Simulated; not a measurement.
# Amorphous carbon (123 atoms) in motion, part 2 of 2

Aim: follow amorphous carbon (123 atoms) for a short time with forces from DFT, then look at structure and electrons in the last frame.

Kohn-Sham DFT, RPBE, PAW (set soft_2), plane waves.

The cell: 123 C. The quench rate of 500 K/ps is orders of magnitude faster than experiment. The network of bonds at the start is that of the classical potential that made the cell. Only the Γ point is sampled, in a cell whose shortest periodic width is 11 Å.

So far. Step 2 (Dynamics started at 300 K): Over the second half of 131 fs the temperature averages 564 K with swings of 34 K r.m.s. The conserved energy stays within 0.37 meV/atom, peak to peak. The atoms reach a mean square displacement of 0.11 Å² at the end; the farthest move is 1.10 Å. The mean temperature of 564 K lies well off the 300 K of the input, so the thermostat hasn't yet brought the run to equilibrium.

## Step 4: Single point at the last frame

The last frame is solved once more, with the analyses that the dynamics left out.

input.yaml reads:

```yaml
crystal:
  lattice:
    - [11.0851, 0.0, 0.0]
    - [0.0, 11.0851, 0.0]
    - [0.0, 0.0, 11.0851]
  atoms:
    - { symbol: C, position: [0.55632, 0.06733, 0.2217] }
    - { symbol: C, position: [0.65716, 0.62911, 0.04633] }
    - { symbol: C, position: [0.28295, 0.35413, 0.38197] }
    - { symbol: C, position: [0.20689, 0.06086, 0.98732] }
    - { symbol: C, position: [0.69232, 0.57407, 0.34178] }
    - { symbol: C, position: [0.0549, 0.96103, 0.4723] }
    - { symbol: C, position: [0.72405, 0.29954, 0.39721] }
    - { symbol: C, position: [0.29903, 0.45877, 0.30887] }
    - { symbol: C, position: [0.41968, 0.12892, 0.90366] }
    - { symbol: C, position: [0.856, 0.48286, 0.61848] }
    - { symbol: C, position: [0.32169, 0.80446, 0.33798] }
    - { symbol: C, position: [0.56822, 0.76429, 0.36631] }
    - { symbol: C, position: [0.98249, 0.37657, 0.47312] }
    - { symbol: C, position: [0.63444, 0.74987, 0.87463] }
    - { symbol: C, position: [0.1746, 0.59088, 0.94807] }
    - { symbol: C, position: [0.7961, 0.94748, 0.97696] }
    - { symbol: C, position: [0.31307, 0.46487, 0.67434] }
    - { symbol: C, position: [0.1372, 0.98581, 0.57213] }
    - { symbol: C, position: [0.7546, 0.73764, 0.8369] }
    - { symbol: C, position: [0.25611, 0.0631, 0.77329] }
    - { symbol: C, position: [0.2155, 0.71777, 0.00777] }
    - { symbol: C, position: [0.10405, 0.50626, 0.27821] }
    - { symbol: C, position: [0.14289, 0.48635, 0.01397] }
    - { symbol: C, position: [0.15124, 0.9878, 0.78813] }
    - { symbol: C, position: [0.5307, 0.56868, 0.74505] }
    - { symbol: C, position: [0.74368, 0.0454, 0.35215] }
    - { symbol: C, position: [0.93806, 0.0045, 0.2434] }
    - { symbol: C, position: [0.4585, 0.12444, 0.13144] }
    - { symbol: C, position: [0.68775, 0.16797, 0.64789] }
    - { symbol: C, position: [0.30293, 0.10146, 0.65609] }
    - { symbol: C, position: [0.99426, 0.32554, 0.35655] }
    - { symbol: C, position: [0.61391, 0.48543, 0.68071] }
    [... 85 atom lines left out ...]
    - { symbol: C, position: [0.98774, 0.78038, 0.23577] }
    - { symbol: C, position: [0.40082, 0.54288, 0.72633] }
    - { symbol: C, position: [0.80382, 0.04044, 0.46943] }
    - { symbol: C, position: [0.09919, 0.93124, 0.68486] }
    - { symbol: C, position: [0.26067, 0.69067, 0.25002] }
    - { symbol: C, position: [0.86475, 0.61526, 0.2095] }
kpoints:
  mp_grid: { grid: [1, 1, 1] }
hamiltonian:
  xc: rpbe
scf:
  occupations: { method: fermi_dirac, width: 0.05 }
output:
  forces: true
  stress: true
  populations: true
  dos:
    method: { smearing: { sigma: 0.08 } }
    de: 0.1
    projected: { site_lists: { C: [C] } }
  eigenvalues: true
  write_density: true
  write_potential: true
  volumetric_format: npy
```

Launch:

```sh
dft run input.yaml --threads 4 --pin off --max-ram 8192MiB --backend cpu --events-out ev --progress --plain --runs-dir out
```

Numbers of over 12 decimals in the logs are rounded to 6 here.

The program printed:

```text
[...]
Crystal: 123 atoms, lattice volume = 1362.131 Å³
Basis set: ecut = 420 eV, 26745 PW (Γ), exchange–correlation on 150×150×150 points (8 copies of the dense FFT grid, shifted against one another)
Bands: 369, of which v1, the nominal top of the filled ones, is band 246 counted from 1 (245 counted from 0)
Symmetry: 1 space group operations
[...]
k-points: 1
[...]
SCF iter   1: F=—  HF=-30922.934811 eV  |F-HF|=—  |Δ(HF+E_count)|=         —  Δρ=1.36e-2  dr2=4.63e0  ethr=1.77e-3  ⟨swp⟩=5.0  Hψ=1471  notcnv=0  defer=102
[...]
SCF iter  11: F=-30922.400866 eV  HF=-30922.400866 eV  |F-HF|=3.47e-8  |Δ(HF+E_count)|=   7.41e-9  Δρ=1.95e-6  dr2=6.34e-8  ethr=2.03e-11  ⟨swp⟩=28.0  Hψ=3600  notcnv=0
SCF 1 converged in 11 iterations: F = -30922.400866 eV  dr2 = 6.34e-8
[...]
WARN: The input density's exchange-correlation potential varies sharply where the density is thin. Do not read a vacuum level from v_tot or v_xc, or from such a field of the output density. On a cell that repeats whose density bears no net charge and no dipole along the vacuum's axis use v_es (v_loc + v_h of the components); [...]
SCF converged after 11 iterations
Free energy (F): -30922.400866 eV
[...]
Internal energy: -30922.229479 eV  (E = F + TS)
E sigma→0 (E₀):  -30922.315172 eV
Entropy (-TS):   -0.171387 eV (-1.393 meV/atom)
Fermi energy:    4.663981 eV
[...]
--- Forces (eV/Å), atoms counted from 1 ---
  atom   1  C      0.51685645    -0.73935028    -0.00561975
  atom   2  C     -2.73425373    -1.47168607     0.92826997
  atom   3  C      1.47624881     0.07493728    -1.72090718
  atom   4  C     -0.35732120    -1.25346971    -0.27113542
  atom   5  C     -0.31987092    -0.13589448    -1.35122721
  atom   6  C      0.79292985     0.03892548    -1.99568539
  atom   7  C     -0.59207240     0.67716899    -0.97490352
  atom   8  C      0.94858210     0.25456971    -0.29105040
  atom   9  C      0.76788416     0.72567845    -1.45550193
  atom  10  C     -0.56538661     0.00223038     1.32063825
  atom  11  C     -1.30320206     0.41717616    -0.06445863
  atom  12  C     -2.06474401     0.56217127     0.07133074
  atom  13  C      1.08506208    -0.20482010     0.50510172
  atom  14  C      0.23761725    -1.13555304     1.05811385
[...]
atom 122  C      0.68653700     1.06414034     1.19647663
  atom 123  C     -0.71918646    -0.37605258     0.54234955
  max |Σ_I F_I| component: 1.27e-4 eV/Å
--- Stress (GPa, compression-positive) ---
      -10.843463       0.531248       0.938089
        0.531247      -8.057377      -0.318727
        0.938088      -0.318727      -5.859328
  P = ⅓ Tr σ = -8.2534 GPa (-82.534 kbar)
--- Band table (eV) ---
[...]
--- Löwdin populations: 123 sites ---
  site symbol       q [e]
     0      C      4.0099
     1      C      3.9591
     2      C      3.9850
[...]
122      C      3.9649
  spilling = 0.009525 (of n_electrons = 492.000000)
```

Elapsed: 42 s, on 4 threads of Arm Neoverse V2, shared host; peak memory 1.6 GiB.

The program notes that the exchange-correlation potential is rough where the density is thin.

Read from the output:

```yaml
free_energy: -30922.4009 eV
free_energy_per_atom: -251.4016 eV/atom
scf_cycles: 11
pressure: -8.253 GPa
r_m_s_force_component: 1.185 eV/Å
longest_force: 4.82 eV/Å
fermi_energy: 4.664 eV
levels_partly_filled_by_over_2_per_cent: 4
spilling_of_the_projection: 0.009525
```

Neighbours are counted within 1.98 Å (C-C), the cutoffs taken from the dynamics.

Length of the force by element and coordination:

| element | coordination | atoms | mean length of the force (eV/Å) | spread | least | most |
| --- | --- | --- | --- | --- | --- | --- |
| C | all | 123 | 1.82 | 0.941 | 0.228 | 4.82 |
| C | 2 | 9 | 1.88 | 1.23 | 0.602 | 4.82 |
| C | 3 | 108 | 1.79 | 0.892 | 0.228 | 4.64 |
| C | 4 | 6 | 2.34 | 1.12 | 1.10 | 4.00 |

The mean of these charges, 0.038 e, is only the charge that the projection spills.

Löwdin charges by element and coordination (they lack the spilled electrons, 0.038 e an atom on average):

| element | coordination | atoms | mean charge (e) | spread | least | most |
| --- | --- | --- | --- | --- | --- | --- |
| C | all | 123 | 0.0381 | 0.0267 | -0.0166 | 0.117 |
| C | 2 | 9 | 0.0357 | 0.0252 | -0.0137 | 0.071 |
| C | 3 | 108 | 0.0366 | 0.0259 | -0.0166 | 0.117 |
| C | 4 | 6 | 0.0697 | 0.0228 | 0.0489 | 0.117 |

Density of states as counts of states in windows of 1 eV (from the Fermi level), total and the larger projections:

| from (eV) | to (eV) | total | C p | C s |
| --- | --- | --- | --- | --- |
| -14 | -13 | 20.0 | 10.0 | 9.7 |
| -13 | -12 | 20.1 | 11.7 | 8.3 |
| -12 | -11 | 20.1 | 12.9 | 7.0 |
| -11 | -10 | 17.6 | 12.5 | 4.9 |
| -10 | -9 | 28.4 | 22.5 | 5.6 |
| -9 | -8 | 26.0 | 22.4 | 3.3 |
| -8 | -7 | 39.1 | 35.4 | 3.2 |
| -7 | -6 | 41.0 | 38.4 | 2.2 |
| -6 | -5 | 34.7 | 32.8 | 1.7 |
| -5 | -4 | 35.9 | 34.1 | 1.5 |
| -4 | -3 | 31.0 | 29.6 | 1.2 |
| -3 | -2 | 31.0 | 29.7 | 1.1 |
| -2 | -1 | 24.3 | 23.3 | 0.9 |
| -1 | 0 | 22.8 | 21.7 | 0.9 |
| 0 | 1 | 19.8 | 18.5 | 1.0 |
| 1 | 2 | 21.6 | 19.9 | 1.2 |
| 2 | 3 | 23.2 | 20.8 | 1.7 |
| 3 | 4 | 27.6 | 23.9 | 2.3 |
| 4 | 5 | 22.0 | 17.1 | 1.9 |

The curve was stored every 0.10 eV, coarse against its broadening of 0.08 eV, so these counts are rough.

Between -21 and -14 eV lie 101 more states.

The levels nearest the highest filled one (over half full), pooled over k-points and spins:

| level less the highest filled one (eV) | occupation |
| --- | --- |
| -0.505 | 2 |
| -0.322 | 2.00 |
| -0.203 | 1.99 |
| -0.139 | 1.95 |
| -0.112 | 1.92 |
| 0 | 1.42 |
| 0.0774 | 0.682 |
| 0.240 | 0.039 |
| 0.314 | 0.009 |
| 0.445 | 0.001 |
| 0.528 | 0 |
| 0.599 | 0 |

Valence density in the ab plane at fractional z = 0.352, with atoms of C within 0.2 Å of it. It is the smooth field of the valence electrons, not physical close to the nuclei.

Ten even steps from '_' (0.0 e/Å³) to '@' (2.0 e/Å³), each cell a mean:
```
..::==++==--::--==--..______________________..::::..__________
..==##%%##****####==..______________________________________..
..--++****++**##%%##--..........______________________________
__..........::==##@@**====++++++--::..________________________
______________..==##%%######%%%%##**++--........::----..______
______________..::++++==--==++##%%%%%%##++==--==++####==::..__
________________........__....::==++**##%%##**====**%%**--..__
________________________________....::--**##++::..::----::..__
____________....______________________::++##++::______________
________....::::..____________________::**%%##==..____________
____....::::----::..______________..::++@@%%##==::____________
____..::::::::------::..____....::==**@@@@**--::..____________
____......__..::==**==::....--++**@@@@%%**::..________________
........______::**%%++::....==##%%%%**==::..__________________
==--::..____..--##%%++..__..==%%##==::............________::--
%%**--..____..--**##++::..::==%%**--..__..::--====--......==##
%%++::________::--++****++**%%%%%%++------==**##**==::..::++%%
==::____________..::**%%@@@@@@%%%%%%####**++====--::::::--++++
..________________::++%%##++--::--++%%%%**--....__....::----::
________________..--####==..____..::++%%**::..________..::....
______________..--**%%**--..______..--****--::..______________
______________..==%%%%++::________..::==++****++--..__________
______________::==++==::..__________..::--**%%%%**--__________
____......__..::----::..________________..--++##++::__________
```
Columns run along a (11.1 Å), rows up along b (11.1 Å). Atoms in or near the plane, at fractional coordinates: C at (0.69, 0.57), C at (0.32, 0.80), C at (0.57, 0.76), C at (0.74, 0.05), C at (0.99, 0.33), C at (0.61, 0.48), C at (0.61, 0.23), C at (0.33, 0.13), C at (0.49, 0.29), C at (0.11, 0.92), C at (0.25, 0.91), C at (0.38, 0.25).

Electrostatic potential energy in the ab plane at fractional z = 0.352, with atoms of C within 0.2 Å of it. With pseudopotentials it is smooth inside the atoms' cores, unlike the true potential.

Ten even steps from '_' (-59 eV) to '@' (9 eV), each cell a mean:
```
@@%%**==++%%%%####%%@@@@@@@@@@@@@@@@@@@@@@@@%%%%@@@@@@@@@@@@@@
@@##--__..****....**@@@@@@@@@@@@@@@@@@@@@@@@@@@@@@@@@@@@@@@@@@
@@%%++--==##**....++%%@@@@@@%%@@@@@@@@@@@@@@@@@@@@@@@@@@@@@@@@
@@@@@@%%@@@@%%##**==--**##++--++%%%%%%@@@@@@@@@@@@@@@@@@@@@@@@
@@@@@@@@@@@@@@@@**..__--**::__--++--==##@@@@@@@@##**##@@@@@@@@
@@@@@@@@@@@@@@@@%%++==**%%**++**==____++##**%%%%==::++##%%@@@@
@@@@@@@@@@@@@@@@@@@@@@@@@@@@@@@@##==++**::__==##**==**####@@@@
@@@@@@@@@@@@@@@@@@@@@@@@@@@@@@@@@@@@%%##--::++%%%%%%%%%%%%@@@@
@@@@@@@@@@@@@@@@@@@@@@@@@@@@@@@@@@@@@@@@##**##%%@@@@@@@@@@@@@@
@@@@@@@@@@@@%%%%@@@@@@@@@@@@@@@@@@@@@@%%==__::##@@@@@@@@@@@@@@
@@@@@@@@@@%%####%%@@@@@@@@@@@@@@@@@@%%##==__::##@@@@@@@@@@@@@@
@@@@@@%%%%@@%%%%%%%%%%@@@@@@@@@@@@##--..==**##%%@@@@@@@@@@@@@@
@@@@@@%%@@@@@@%%**==**%%@@@@%%++++++..__--%%@@@@@@@@@@@@@@@@@@
@@@@@@@@@@@@@@%%**++##%%@@%%**____==**++##@@@@@@@@@@@@@@@@@@@@
##%%%%@@@@@@@@##====##@@@@@@##----##%%@@@@@@@@@@@@@@@@@@@@%%##
__++%%@@@@@@@@**::..**%%@@%%##++**%%@@@@@@%%####%%%%@@@@%%**..
..++%%@@@@@@@@%%##**##++++**::__..##%%%%%%**==++####%%@@%%**..
##%%@@@@@@@@@@@@@@%%++____====..--**--::++##**##%%%%%%%%######
@@@@@@@@@@@@@@@@@@%%**::::**%%%%%%**..__--%%@@@@@@@@@@%%**##%%
@@@@@@@@@@@@@@@@@@##++**##@@@@@@@@%%**++**%%@@@@@@@@@@@@%%%%@@
@@@@@@@@@@@@@@@@%%--__::##@@@@@@@@@@%%++++##%%@@@@@@@@@@@@@@@@
@@@@@@@@@@@@@@@@%%++::++%%@@@@@@@@@@%%++++##++==##@@@@@@@@@@@@
@@@@@@@@@@@@@@%%######%%@@@@@@@@@@@@@@%%%%**..__::%%@@@@@@@@@@
@@@@@@@@@@@@@@%%%%##%%@@@@@@@@@@@@@@@@@@@@##--::++%%@@@@@@@@@@
```
Columns run along a (11.1 Å; values clipped at the 3rd and 97th percentile), rows up along b (11.1 Å). Atoms in or near the plane, at fractional coordinates: C at (0.69, 0.57), C at (0.32, 0.80), C at (0.57, 0.76), C at (0.74, 0.05), C at (0.99, 0.33), C at (0.61, 0.48), C at (0.61, 0.23), C at (0.33, 0.13), C at (0.49, 0.29), C at (0.11, 0.92), C at (0.25, 0.91), C at (0.38, 0.25).

Löwdin charges run from -0.02 to +0.12 e, about a mean that is the spilled charge alone. Within 0.4 eV of the Fermi level the largest share is C p (95 % of the projected weight).

A closer look about C22, which has 2 bonded neighbours where the commonest count for C is 3: 8 atoms, nearest first, numbered in the order of the input, with positions taken from that point.

| atom | x | y | z | distance (Å) | bonds | Löwdin charge (e) | Fx | Fy | Fz (eV/Å) |
| --- | --- | --- | --- | --- | --- | --- | --- | --- | --- |
| C22 | 0.00 | 0.00 | 0.00 | 0.00 | 2 | 0.03 | 1.35 | 1.57 | 0.31 |
| C41 | -0.44 | -1.29 | -0.09 | 1.37 | 3 | 0.04 | 0.45 | -1.86 | -0.56 |
| C59 | 1.22 | 0.63 | 0.17 | 1.38 | 3 | 0.02 | -0.96 | -0.22 | -1.21 |
| C8 | 2.16 | -0.53 | 0.34 | 2.25 | 3 | 0.07 | 0.95 | 0.25 | -0.29 |
| C85 | -0.02 | -2.17 | -1.22 | 2.49 | 3 | 0.06 | 1.49 | 0.72 | -2.93 |
| C31 | -1.22 | -2.00 | 0.87 | 2.50 | 3 | 0.04 | -1.30 | -0.78 | -0.50 |
| C122 | 1.74 | 2.04 | -0.31 | 2.70 | 3 | -0.01 | 0.69 | 1.06 | 1.20 |
| C55 | 0.41 | -1.34 | -2.40 | 2.78 | 2 | -0.01 | -1.08 | -3.20 | 3.44 |

The column of bonds counts only the pairs C-C within 1.98 Å; other neighbours, such as metal atoms beside each other in a compound, aren't counted, and periodic images can show an atom twice.

## Step 5: Summary of results

```yaml
mean_temperature_second_half: 563.5 K
temperature_swing_second_half: 33.87 K
slope_of_the_conserved_energy_against_time_by_least_squares: -1.308 meV/atom/ps
free_energy_per_atom: -251.4016 eV/atom
pressure: -8.253 GPa
r_m_s_force_component: 1.185 eV/Å
wall_time_of_the_2_dft_runs: 34 min
```

**Reading.** Over the second half of 131 fs the temperature averages 564 K with swings of 34 K r.m.s. The conserved energy stays within 0.37 meV/atom, peak to peak. The mean temperature of 564 K lies well off the 300 K of the input, so the thermostat hasn't yet brought the run to equilibrium. The count of bonds goes from 179 in the first frame to 183 in the last, by one set of cutoffs: 2 pairs passed out of them and 6 came within. The run spans 0.13 ps, too short for its means to be equilibrium values. Counting bonds as in the table, 88 % of C atoms have 3 bonded neighbours. Read as hybridisation, 5 % of the carbon is sp3 and 88 % sp2.

Counting bands leaves a spacing of only 0.077 eV (at Γ alone), which the smearing bridges: 4 levels are partly filled by over 2 %, so a gap, if any, is small at this level.

**Limits.** The starting topology of bonds comes from the classical model; in DFT 2 of its 179 bonded pairs passed out of the cutoffs and 6 came within them. The stress is far from hydrostatic: its diagonal is -10.8, -8.1, -5.9 GPa, compression counted positive. The pressure of -8.3 GPa is that of one thermal frame at a volume set beforehand, without the kinetic term.

[Logs are printed without paths, hosts, clocks, repeated set-up lines and the standing remarks that a program may print on its own settings, such as how far it seeks lower states.]

[Hosts, paths, dates, database ids (printed as entryN), source tags and the programs' standing remarks are cut or masked in the printed files.]
